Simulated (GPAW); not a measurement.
# Calculated records

**The basis that the transmission of BN in line between two Cu chains needs**

The cell holds 12 atoms: 10 Cu, 1 B and 1 N. Cell: a = 9.000 Å, b = 9.000 Å, c = 25.600 Å, α = 90.0°, β = 90.0°, γ = 90.0°. Regions: left lead, 5 atoms (5 Cu); channel, 2 atoms (1 B and 1 N); right lead, 5 atoms (5 Cu). Vacuum lies along a and b. The structure is stacked along c, and the current runs across the ab planes.

| Item | Value |
| --- | --- |
| method | GPAW LCAO, PAW setups; Landauer transmission from Green's functions with principal layers (ASE), zero bias (and 1 further level or step) |
| program | GPAW 26.7.0 |
| settings of one run | DZP basis, PBE, grid spacing 0.18 Å, smearing width 0.1 eV, energies (-3, 3, 0.075) eV, broadening 0.0001 eV, 1×1×3 SCF mesh, 16 k-points along the leads, period 6.9 Å, temperature 300 K, bias (0.1, 0.2, 0.5, 1, 1.5, 2) V |
| cost | 6 runs, 3.1 min in all on 1 thread of AMD EPYC 9R45, shared host (the runs of this entry) |
| notes | The geometry was built from estimated bond lengths and not relaxed, so the numbers describe this model structure. The currents use the zero-bias T(E) throughout, which holds only while the bias is small against the distance to the nearest feature. Within about eight thermal energies of the Fermi level ln T(E) bends sharply from one computed energy to the next, or the lead’s channel count changes, so the thermal averages, above all the thermopower, rest on an interpolation that may be rough. |
| conductance | 0.208 G₀ |
| transmission at the Fermi level, mean of the spins | 0.196 |

In the dzp basis the junction conducts 0.208 G₀ at 300 K, with T = 0.196 a spin at the Fermi level; the sz basis reaches that conductance within 10 %. At the Fermi level one eigenchannel carries the current (0.20).

[Hosts, paths, dates, database ids (printed as entryN), source tags and the programs' standing remarks are cut or masked in the printed files.]
